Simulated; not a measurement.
# 3-layer 2H-MoSe2 (2H stacking) in a perpendicular field, part 3 of 3

What dipole does a perpendicular field induce in the 3-layer 2H-MoSe2 (2H stacking), and does the gap follow? A positive field points along +c.

Plane-wave DFT, PBE-D4, built-in PAW (the session's first sound run).

So far, gap along the path (eV): step 3 (atoms held, field 0) 0.951; step 5 (field -0.03 V/Å) 0.950; step 6 (field 0.15 V/Å) 0.916; step 7 (field 0.25 V/Å) 0.858; step 8 (field -0.25 V/Å) 0.858.

### Step 10. Field on, atoms free, field 0.1 V/Å

This step: plane-wave DFT, PBE-D4, built-in PAW.

Now the atoms may follow the field. A weak field makes forces of meV/Å to tens of meV/Å, so the force tolerance is set well below the usual one.

The input, input.yaml:

```yaml
crystal:
  lattice:
    - [3.2810076408, 0.0, 0.0]
    - [-1.6405038204, 2.8414359669, 0.0]
    - [0.0, 0.0, 34.1550592031]
  atoms:
    - { symbol: Se, position: [0.3333333333, 0.6666666667, 0.2635041546] }
    - { symbol: Mo, position: [0.0, 0.0, 0.3125057827] }
    - { symbol: Se, position: [0.3333333333, 0.6666666667, 0.3615181202] }
    - { symbol: Se, position: [0.0, 0.0, 0.4509981793] }
    - { symbol: Mo, position: [0.3333333333, 0.6666666667, 0.5] }
    - { symbol: Se, position: [0.0, 0.0, 0.5490018207] }
    - { symbol: Se, position: [0.3333333333, 0.6666666667, 0.6384818798] }
    - { symbol: Mo, position: [0.0, 0.0, 0.6874942173] }
    - { symbol: Se, position: [0.3333333333, 0.6666666667, 0.7364958454] }
kpoints:
  mp_grid: { grid: [12, 12, 1] }
hamiltonian:
  xc: pbe
  dispersion: d4
scf:
  occupations: { method: fermi_dirac, width: 0.02585 }
  convergence: { dr2_threshold: 1.0e-10 }
efield:
  axis: 3
  dipole_correction: true
  ramp_position: 0.97
  ramp_width: 0.06
  amplitude: 0.1
relax:
  f_tol: 0.001
  max_steps: 60
output:
  write_potential: true
  write_density: true
  volumetric_format: npy
```

On the command line:

```bash
$ dft run input.yaml --threads 4 --pin off --max-ram 12288MiB --backend cpu --events-out ev --progress --plain --runs-dir out
```

Numbers of over 12 decimals in the logs are rounded to 6 here.

The log of the run:

```text
[...]
Crystal: 9 atoms, lattice volume = 318.420 Å³
Basis set: ecut = 420 eV, 6343 PW (Γ), exchange–correlation on 48×48×480 points (8 copies of the dense FFT grid, shifted against one another)
Bands: 83, of which v1, the nominal top of the filled ones, is band 69 counted from 1 (68 counted from 0)
Symmetry: 6 space group operations
k-points: 19 of 144 (time reversal used)
[...]
SCF iter   1: F=—  HF=-47695.389509 eV  |F-HF|=—  |Δ(HF+E_count)|=         —  Δρ=5.26e-2  dr2=1.29e1  ethr=3.10e-3  p=0.096 e·Å  D=5.44e-2 V/Å  ΔV_dip=-1.86 eV  dr2_dipole=1.65e-3  V_vac-E_F(+/−)=5.67/4.39 eV  ⟨swp⟩=8.0  Hψ=6014  notcnv=0  defer=4
[...]
SCF iter  18: F=-47692.488408 eV  HF=-47692.488408 eV  |F-HF|=2.62e-10  |Δ(HF+E_count)|=  3.71e-10  Δρ=5.16e-8  dr2=1.90e-11  ethr=1.00e-12  p=0.087 e·Å  D=4.95e-2 V/Å  ΔV_dip=-1.69 eV  dr2_dipole=5.73e-13  V_vac-E_F(+/−)=5.20/3.75 eV  ⟨swp⟩=7.0  Hψ=7334  notcnv=0
SCF 1 converged in 18 iterations: F = -47692.488408 eV  dr2 = 1.90e-11
[...]
relax step   1: F+E_penalty+E_count = -47692.48840829 eV  Δ(F+E_penalty+E_count) = +0.000e0 eV  max|allowed force component| = 1.225e-2 eV/Å  Δτ_max = 0.0000 Å  (18 SCF iters, accepted)
[...]
SCF iter   9: F=-47692.488411 eV  HF=-47692.488411 eV  |F-HF|=1.31e-10  |Δ(HF+E_count)|=  2.98e-10  Δρ=8.52e-8  dr2=6.06e-11  ethr=1.00e-12  p=0.087 e·Å  D=4.97e-2 V/Å  ΔV_dip=-1.70 eV  dr2_dipole=1.91e-12  V_vac-E_F(+/−)=5.19/3.75 eV  ⟨swp⟩=6.1  Hψ=8237  notcnv=0
SCF 2 converged in 9 iterations: F = -47692.488411 eV  dr2 = 6.06e-11
[...]
relax step   2: F+E_penalty+E_count = -47692.48841140 eV  Δ(F+E_penalty+E_count) = -3.115e-6 eV  max|allowed force component| = 8.932e-3 eV/Å  Δτ_max = 0.0020 Å  (9 SCF iters, accepted)
SCF iter   1: F=—  HF=-47692.488535 eV  |F-HF|=—  |Δ(HF+E_count)|=         —  Δρ=6.24e-5  dr2=1.03e-5  ethr=7.84e-8  p=0.087 e·Å  D=4.97e-2 V/Å  ΔV_dip=-1.70 eV  dr2_dipole=5.13e-7  V_vac-E_F(+/−)=5.19/3.75 eV  ⟨swp⟩=2.1  Hψ=2498  notcnv=0  defer=104
[...]
SCF iter   9: F=-47692.488416 eV  HF=-47692.488416 eV  |F-HF|=1.46e-11  |Δ(HF+E_count)|=  2.62e-10  Δρ=5.01e-8  dr2=2.36e-11  ethr=1.00e-12  p=0.087 e·Å  D=4.96e-2 V/Å  ΔV_dip=-1.69 eV  dr2_dipole=9.61e-13  V_vac-E_F(+/−)=5.19/3.75 eV  ⟨swp⟩=6.0  Hψ=7655  notcnv=0
SCF 3 converged in 9 iterations: F = -47692.488416 eV  dr2 = 2.36e-11
relax step   3: F+E_penalty+E_count = -47692.48841631 eV  Δ(F+E_penalty+E_count) = -4.907e-6 eV  max|allowed force component| = 2.539e-4 eV/Å  Δτ_max = 0.0011 Å  (9 SCF iters, accepted)
[...]
the band table was solved once a step of the walk had ended and its energy, with any forces and stress, was formed, with the checks that follow a solve (7902 applications of the Hamiltonian). They found nothing against the state; the energy, forces and stress were not computed again (output.eigenvalues in the input reference)
SCF converged after 9 iterations
Free energy (F): -47692.488416 eV
[...]
Internal energy: -47692.488416 eV  (E = F + TS)
E sigma→0 (E₀):  -47692.488416 eV
Fermi energy:    5.382310 eV
Dipole field:    D = 0.049601 V/Å  (p = 0.087284 e·Å, saw-weighted, corrected)
Work function:   not extracted (applied field tilts the vacuum); planar V_es + V_field profile in the machine report
[...]
--- Forces (eV/Å), atoms counted from 1 ---
  atom   1  Se     0.00000000    -0.00000000    -0.00000667
  atom   2  Mo    -0.00000000     0.00000000     0.00011869
  atom   3  Se     0.00000000    -0.00000000    -0.00020167
  atom   4  Se     0.00000000     0.00000000     0.00013105
  atom   5  Mo     0.00000000    -0.00000000     0.00015713
  atom   6  Se     0.00000000     0.00000000    -0.00025284
  atom   7  Se     0.00000000    -0.00000000     0.00003234
  atom   8  Mo     0.00000000     0.00000000     0.00015986
  atom   9  Se     0.00000000    -0.00000000    -0.00012819
  max |Σ_I F_I| component: 9.68e-6 eV/Å
--- Band table (eV; the first three rows and the last of 19) ---
  k-point 0: bands = [... 65 lower, 3.5758, 4.0277, 4.6807, 4.9246, 7.4328, 7.4328, 7.4944, 7.4944, ... 10 higher]
  k-point 1: bands = [... 65 lower, 3.8342, 4.0574, 4.6216, 4.7852, 7.1801, 7.2547, 7.2871, 7.3338, ... 10 higher]
  k-point 2: bands = [... 65 lower, 3.8176, 3.9961, 4.2605, 4.3470, 6.5726, 6.7287, 6.8539, 6.9666, ... 10 higher]
  k-point 18: bands = [... 65 lower, 2.5581, 4.4836, 4.5867, 4.7043, 6.0928, 6.1596, 6.2406, 6.7041, ... 10 higher]
--- Relaxed structure (3 steps of the walk, 3 accepted, 0 SCFs on fresh bases) ---
  F+E_penalty+E_count = -47692.48841631 eV   max|allowed force component| = 2.539e-4 eV/Å
  atoms:
    - { symbol: Se, position: [0.333333, 0.666667, 0.263489] }
    - { symbol: Mo, position: [0, -2.17018904013385e-17, 0.312480] }
    - { symbol: Se, position: [0.333333, 0.666667, 0.361506] }
    - { symbol: Se, position: [0, -2.17018904013385e-17, 0.451006] }
    - { symbol: Mo, position: [0.333333, 0.666667, 0.499991] }
    - { symbol: Se, position: [0, -2.17018904013385e-17, 0.549004] }
    - { symbol: Se, position: [0.333333, 0.666667, 0.638504] }
    - { symbol: Mo, position: [0, -2.17018904013385e-17, 0.687503] }
    - { symbol: Se, position: [0.333333, 0.666667, 0.736518] }
```

Wall time 28 s (4 threads of Intel Xeon Platinum 8488C (Sapphire Rapids), shared host); peak memory 1.1 GiB; 1.8 min of CPU time.

No atom moved by 0.005 Å in the relaxation.

This step gave:

* gap on the k-mesh: 0.9637 eV
* dipole along the normal: 0.08728 e·Å

The relaxation took 3 steps and lowered the energy by 8.0e-6 eV; the largest force on the free atoms ends at 2.5e-4 eV/Å.

The dipole is 0.0873 e·Å, and the gap on the mesh 0.964 eV.

### Step 11. Field on, atoms free, field -0.1 V/Å

The opposite sign, again from the field-free geometry; the difference of the two cancels what relaxes without a field.

input.yaml, as its differences from that of step 10:

```diff
@@ -28,3 +28,3 @@
   ramp_width: 0.06
-  amplitude: 0.1
+  amplitude: -0.1
 relax:
```

The log of the run:

```text
[...]
Crystal: 9 atoms, lattice volume = 318.420 Å³
Basis set: ecut = 420 eV, 6343 PW (Γ), exchange–correlation on 48×48×480 points (8 copies of the dense FFT grid, shifted against one another)
Bands: 83, of which v1, the nominal top of the filled ones, is band 69 counted from 1 (68 counted from 0)
Symmetry: 6 space group operations
k-points: 19 of 144 (time reversal used)
[...]
- { symbol: Se, position: [0.333333, 0.666667, 0.361496] }
    - { symbol: Se, position: [0, -2.17018904013385e-17, 0.450996] }
    - { symbol: Mo, position: [0.333333, 0.666667, 0.500009] }
    - { symbol: Se, position: [0, -2.17018904013385e-17, 0.548994] }
    - { symbol: Se, position: [0.333333, 0.666667, 0.638494] }
    - { symbol: Mo, position: [0, -2.17018904013385e-17, 0.687520] }
    - { symbol: Se, position: [0.333333, 0.666667, 0.736511] }
[key lines of the parts left out:]
SCF converged after 9 iterations
Free energy (F): -47692.488416 eV
Fermi energy:    5.382310 eV
Dipole field:    D = -0.049601 V/Å  (p = -0.087284 e·Å, saw-weighted, corrected)
```

Wall time 34 s (4 threads); peak memory 1.1 GiB.

Hardly anything moved in the relaxation; the energy changed by under 0.2 meV an atom.

Numbers from this step:

- dipole along the normal: -0.08728 e·Å

The relaxation took 3 steps and lowered the energy by 8.0e-6 eV; the largest force on the free atoms ends at 2.5e-4 eV/Å.

The dipole is -0.0873 e·Å, and the gap on the mesh 0.964 eV.

### Step 12. Response, atoms relaxed

This step: plane-wave DFT, PBE-D4, built-in PAW; response to a field along the normal, atoms relaxed.

The same analysis on the two relaxed runs holds the ionic part too; their mesh is coarser, so small differences from the held value can come from that.

Numbers from this step:

```yaml
equivalent_conductor_thickness_p_eps_0ae: 16.94 Å
```

Table of dipole of the cell by applied field:

```tsv
applied field (V/Å)	dipole of the cell (e·Å)
-0.1000	-0.0873
0.1000	0.0873
```

Local field over the applied field, running mean. From the potentials at -0.1 and 0.1 V/Å; running mean over 2.5 Å. The local field over applied field by z:

```tsv
z (Å)	local field over applied field
5	0.995
6	0.960
7	0.787
8	0.440
9	0.112
10	0.0731
11	0.0577
12	0.0533
13	0.173
14	0.239
15	0.125
16	0.0582
17	0.0479
18	0.0646
19	0.0991
20	0.236
21	0.200
22	0.0586
23	0.0648
24	0.0699
25	0.0899
26	0.382
27	0.738
28	0.946
29	0.993
```

The induced electron density oscillates, so the rows of the table below give means over windows of 1 Å about each position, cut where the curve ends. Its first 14 maxima inside the range that stand out by 2 % of the span (Å: e/Å³ per V/Å): 7.8: 0.00326, 9.3: 0.00594, 10.2: 0.00443, 11.5: -0.00261, 12.5: 0.00592, 14.4: 0.00125, 15.7: 0.00764, 16.7: 0.00516, 18.1: -0.00266, 18.9: 0.00543, 20.8: 0.00120, 22.1: 0.00812, 23.1: 0.00471, 24.5: -0.00217. Its first 14 minima: 8.8: -0.00354, 9.7: 0.00217, 11.1: -0.00471, 12.1: -0.00812, 13.4: -0.00120, 15.2: -0.00543, 16.1: 0.00266, 17.5: -0.00517, 18.5: -0.00764, 19.8: -0.00125, 21.6: -0.00592, 22.6: 0.00261, 23.9: -0.00443, 24.9: -0.00594.

Electrons, planar mean, per unit field. The induced electron density by z; means over each step:

```tsv
z (Å)	induced electron density (e/Å³ per V/Å)
5	2.8e-5
6	2.3e-4
7	0.00136
8	0.00237
9	0.00112
10	0.00322
11	-0.00245
12	-0.00359
13	0.00135
14	3.1e-4
15	-0.00151
16	0.00454
17	7.8e-4
18	-0.00436
19	7.0e-4
20	-5.9e-4
21	-3.6e-4
22	0.00233
23	0.00307
24	-0.00297
25	-0.00184
26	-0.00166
27	-0.00170
28	-3.1e-4
29	-4.0e-5
```

The induced dipole is that of a conductor 16.94 Å thick.

### Step 13. Varying the input

This step: plane-wave DFT, PBE-D4, built-in PAW, but for the change named below.

A run with a changed input: it repeats the earlier run at 0.03 V/Å with scf.mixing.preconditioner to local_kerker and hamiltonian.xc from pbe to pbesol.

input.yaml, as its differences from that of step 11:

```diff
@@ -16,5 +16,8 @@
 kpoints:
-  mp_grid: { grid: [12, 12, 1] }
+  mp_grid: { grid: [18, 18, 1] }
+  band_path:
+    path: [[0, 0, 0], [0.5, 0, 0], [0.33333333, 0.33333333, 0], [0, 0, 0]]
+    npoints: 16
 hamiltonian:
-  xc: pbe
+  xc: pbesol
   dispersion: d4
@@ -23,2 +26,3 @@
   convergence: { dr2_threshold: 1.0e-10 }
+  mixing: { preconditioner: local_kerker }
 efield:
@@ -28,6 +32,3 @@
   ramp_width: 0.06
-  amplitude: -0.1
-relax:
-  f_tol: 0.001
-  max_steps: 60
+  amplitude: 0.03
 output:
```

The log of the run:

```text
[...]
Crystal: 9 atoms, lattice volume = 318.420 Å³
Basis set: ecut = 420 eV, 6343 PW (Γ)
Bands: 83, of which v1, the nominal top of the filled ones, is band 69 counted from 1 (68 counted from 0)
Symmetry: 6 space group operations
k-points: 37 of 324 (time reversal used)
[...]
SCF iter   1: F=—  HF=-47249.426431 eV  |F-HF|=—  |Δ(HF+E_count)|=         —  Δρ=5.36e-2  dr2=1.32e1  ethr=3.10e-3  p=0.029 e·Å  D=1.63e-2 V/Å  ΔV_dip=-0.56 eV  dr2_dipole=1.36e-4  V_vac-E_F(+/−)=5.35/4.97 eV  ⟨swp⟩=8.0  Hψ=11912  notcnv=0  defer=6
[...]
SCF iter  23: F=-47246.242245 eV  HF=-47246.242245 eV  |F-HF|=8.00e-11  |Δ(HF+E_count)|=  5.31e-10  Δρ=4.89e-8  dr2=1.25e-11  ethr=1.00e-12  p=0.026 e·Å  D=1.49e-2 V/Å  ΔV_dip=-0.51 eV  dr2_dipole=9.25e-13  V_vac-E_F(+/−)=4.79/4.36 eV  ⟨swp⟩=1.5  Hψ=6384  notcnv=0
SCF 1 converged in 23 iterations: F = -47246.242245 eV  dr2 = 1.25e-11
[...]
SCF converged after 23 iterations
Stability not checked: this state was not tested for a lower state beside it, because the mixer in use, unlike msr1, does not test its closes by its own steps (another_mixer; see scf.mixing.algorithm and scf.lower_state_search)
Free energy (F): -47246.242245 eV
[...]
Internal energy: -47246.242245 eV  (E = F + TS)
E sigma→0 (E₀):  -47246.242245 eV
Fermi energy:    5.269650 eV
Dipole field:    D = 0.014874 V/Å  (p = 0.026175 e·Å, saw-weighted, corrected)
Work function:   not extracted (applied field tilts the vacuum); planar V_es + V_field profile in the machine report
[...]
--- Band table (eV; the first three rows and the last of 37) ---
  k-point 0: bands = [... 65 lower, 3.4302, 3.9200, 4.5946, 4.8271, 7.3759, 7.3759, 7.4089, 7.4089, ... 10 higher]
  k-point 1: bands = [... 65 lower, 3.6679, 3.9337, 4.5774, 4.7655, 7.2556, 7.2791, 7.3143, 7.4206, ... 10 higher]
  k-point 2: bands = [... 65 lower, 3.7856, 3.9429, 4.4648, 4.5637, 6.9690, 6.9892, 7.0073, 7.0329, ... 10 higher]
  k-point 36: bands = [... 65 lower, 2.4427, 4.3988, 4.4871, 4.5755, 6.0445, 6.0604, 6.0885, 6.5751, ... 10 higher]
```

Elapsed: 59 s, on 4 threads; peak memory 1.5 GiB.

Numbers from this step:

```yaml
dipole_along_the_normal: 0.02617 e·Å
gap_along_the_path: 0.9188 eV
smallest_direct_gap_along_the_path: 1.469 eV
gap_the_smaller_of_path_and_mesh: 0.9188 eV
```

Electronic bands along the path, in eV, zero at the Fermi level of the run, which the smearing sets inside the gap:

```tsv
point	band 66	band 67	band 68	band 69	band 70	band 71	band 72	band 73
Γ	-1.84	-1.35	-0.68	-0.44	2.11	2.11	2.14	2.14
halfway	-1.88	-1.66	-1.58	-1.55	0.84	1.08	1.39	1.41
M	-1.49	-1.49	-1.37	-1.27	1.19	1.21	1.25	1.47
halfway	-2.52	-1.12	-1.02	-0.94	1.08	1.14	1.20	1.77
K	-2.83	-0.87	-0.78	-0.69	0.77	0.79	0.82	1.31
halfway	-1.74	-1.53	-1.50	-1.47	0.51	0.79	1.13	1.39
Γ	-1.84	-1.35	-0.68	-0.44	2.11	2.11	2.14	2.14
```

```tsv
quantity	this run	earlier run	difference
dipole along the normal (e·Å)	0.02617	0.02614	3.8e-5
gap along the path (eV)	0.9188	0.9500	-0.031
smallest direct gap along the path (eV)	1.469	1.468	0.0014
```

What moves beyond 0.01 in its unit (for the dipole 0.5 % and 5e-5 e·Å): gap along the path (-0.0312 eV).

### Step 14. A changed input: efield.amplitude = 0.05

This step: plane-wave DFT, PBE-D4, built-in PAW.

Another changed input: it repeats the earlier run at 0.03 V/Å with efield.amplitude from 0.03 to 0.05.

input.yaml, as its differences from that of step 13:

```diff
@@ -21,3 +21,3 @@
 hamiltonian:
-  xc: pbesol
+  xc: pbe
   dispersion: d4
@@ -26,3 +26,2 @@
   convergence: { dr2_threshold: 1.0e-10 }
-  mixing: { preconditioner: local_kerker }
 efield:
@@ -32,3 +31,3 @@
   ramp_width: 0.06
-  amplitude: 0.03
+  amplitude: 0.05
 output:
```

The log of the run:

```text
[...]
Crystal: 9 atoms, lattice volume = 318.420 Å³
Basis set: ecut = 420 eV, 6343 PW (Γ)
Bands: 83, of which v1, the nominal top of the filled ones, is band 69 counted from 1 (68 counted from 0)
Symmetry: 6 space group operations
k-points: 37 of 324 (time reversal used)
[...]
SCF iter   1: F=—  HF=-47695.385377 eV  |F-HF|=—  |Δ(HF+E_count)|=         —  Δρ=5.26e-2  dr2=1.29e1  ethr=3.10e-3  p=0.048 e·Å  D=2.72e-2 V/Å  ΔV_dip=-0.93 eV  dr2_dipole=3.91e-4  V_vac-E_F(+/−)=5.36/4.73 eV  ⟨swp⟩=7.8  Hψ=11803  notcnv=0  defer=2
[...]
SCF iter  17: F=-47692.485116 eV  HF=-47692.485116 eV  |F-HF|=7.28e-11  |Δ(HF+E_count)|=  6.55e-11  Δρ=1.03e-7  dr2=9.95e-11  ethr=1.00e-12  p=0.044 e·Å  D=2.48e-2 V/Å  ΔV_dip=-0.85 eV  dr2_dipole=2.59e-11  V_vac-E_F(+/−)=4.86/4.14 eV  ⟨swp⟩=12.1  Hψ=11864  notcnv=0
SCF 1 converged in 17 iterations: F = -47692.485116 eV  dr2 = 9.95e-11
[...]
SCF converged after 17 iterations
Free energy (F): -47692.485116 eV
[...]
Internal energy: -47692.485116 eV  (E = F + TS)
E sigma→0 (E₀):  -47692.485116 eV
Fermi energy:    5.376040 eV
Dipole field:    D = 0.024751 V/Å  (p = 0.043553 e·Å, saw-weighted, corrected)
Work function:   not extracted (applied field tilts the vacuum); planar V_es + V_field profile in the machine report
[...]
--- Band table (eV; the first three rows and the last of 37) ---
  k-point 0: bands = [... 65 lower, 3.5410, 4.0267, 4.6845, 4.9196, 7.4603, 7.4603, 7.4988, 7.4988, ... 10 higher]
  k-point 1: bands = [... 65 lower, 3.7624, 4.0400, 4.6662, 4.8585, 7.3419, 7.3745, 7.4252, 7.5024, ... 10 higher]
  k-point 2: bands = [... 65 lower, 3.8771, 4.0489, 4.5520, 4.6594, 7.0573, 7.0848, 7.1166, 7.1537, ... 10 higher]
  k-point 36: bands = [... 65 lower, 2.5366, 4.5021, 4.5906, 4.6826, 6.1294, 6.1602, 6.2044, 6.7088, ... 10 higher]
```

The job ended after 45 s (4 threads; peak memory 1.5 GiB; 2.9 min of CPU time).

Numbers from this step:

```
gap on the k-mesh                  : 0.9753 eV
dipole along the normal            : 0.04355 e·Å
gap along the path                 : 0.9473 eV
smallest direct gap along the path : 1.447 eV
gap, the smaller of path and mesh  : 0.9473 eV
```

The electronic bands at the labelled points (eV, zero at the Fermi level of the run, which the smearing sets inside the gap):

```tsv
point	band 66	band 67	band 68	band 69	band 70	band 71	band 72	band 73
Γ	-1.83	-1.35	-0.69	-0.46	2.08	2.08	2.12	2.12
halfway	-1.89	-1.66	-1.59	-1.54	0.84	1.08	1.38	1.39
M	-1.51	-1.47	-1.39	-1.28	1.16	1.20	1.25	1.47
halfway	-2.53	-1.12	-1.03	-0.94	1.06	1.13	1.19	1.76
K	-2.84	-0.87	-0.79	-0.69	0.75	0.78	0.83	1.33
halfway	-1.75	-1.55	-1.51	-1.46	0.52	0.80	1.13	1.38
Γ	-1.83	-1.35	-0.69	-0.46	2.08	2.08	2.12	2.12
```

```tsv
quantity	this run	earlier run	difference
dipole along the normal (e·Å)	0.04355	0.02614	0.017
gap along the path (eV)	0.9473	0.9500	-0.0026
smallest direct gap along the path (eV)	1.447	1.468	-0.021
gap on the k-mesh (eV)	0.9753	0.9781	-0.0027
```

The applied field differs, and the slope found earlier predicts a dipole of 0.0436 e·Å; this run gives 0.0436 e·Å, in line with it.

Besides the dipole, what moves beyond 0.01 in its unit (for the dipole 0.5 % and 5e-5 e·Å): smallest direct gap along the path (-0.0208 eV).

### Step 15. Results

- gap without field: 0.951 eV
- ionisation energy, upper face: 4.98 eV
- electron affinity, upper face: 4.02 eV
- equivalent conductor thickness, atoms held: 16.9 Å
- equivalent conductor thickness, atoms relaxed: 16.9 Å

**Reading.** The induced dipole equals that of a perfect conductor 16.91 Å thick, while the outer atoms lie 16.16 Å apart; an out-of-plane ε follows only once a thickness t is chosen, by 1 − 1/ε = 16.91 Å / t. The gap goes from 0.95 eV to 0.86 eV at -0.25 V/Å. Letting the atoms follow the field adds 0.03 Å to the equivalent conductor thickness: the ionic part of the response. With the field reversed the gap is 0.86 eV at 0.25 V/Å. Semilocal functionals give gaps that are too small, and excitons are not included. Spin-orbit coupling is left out, which matters for the bands of elements this heavy.

[Logs are printed without paths, hosts, clocks, repeated set-up lines and the standing remarks that a program may print on its own settings, such as how far it seeks lower states.]

[Hosts, paths, dates, database ids (printed as entryN), source tags and the programs' standing remarks are cut or masked in the printed files.]

[Maps of the electrostatic potential energy from the program leave out the sawtooth potential of an applied field or a dipole correction, so their vacuum need not be flat; planar profiles and work functions include it.]
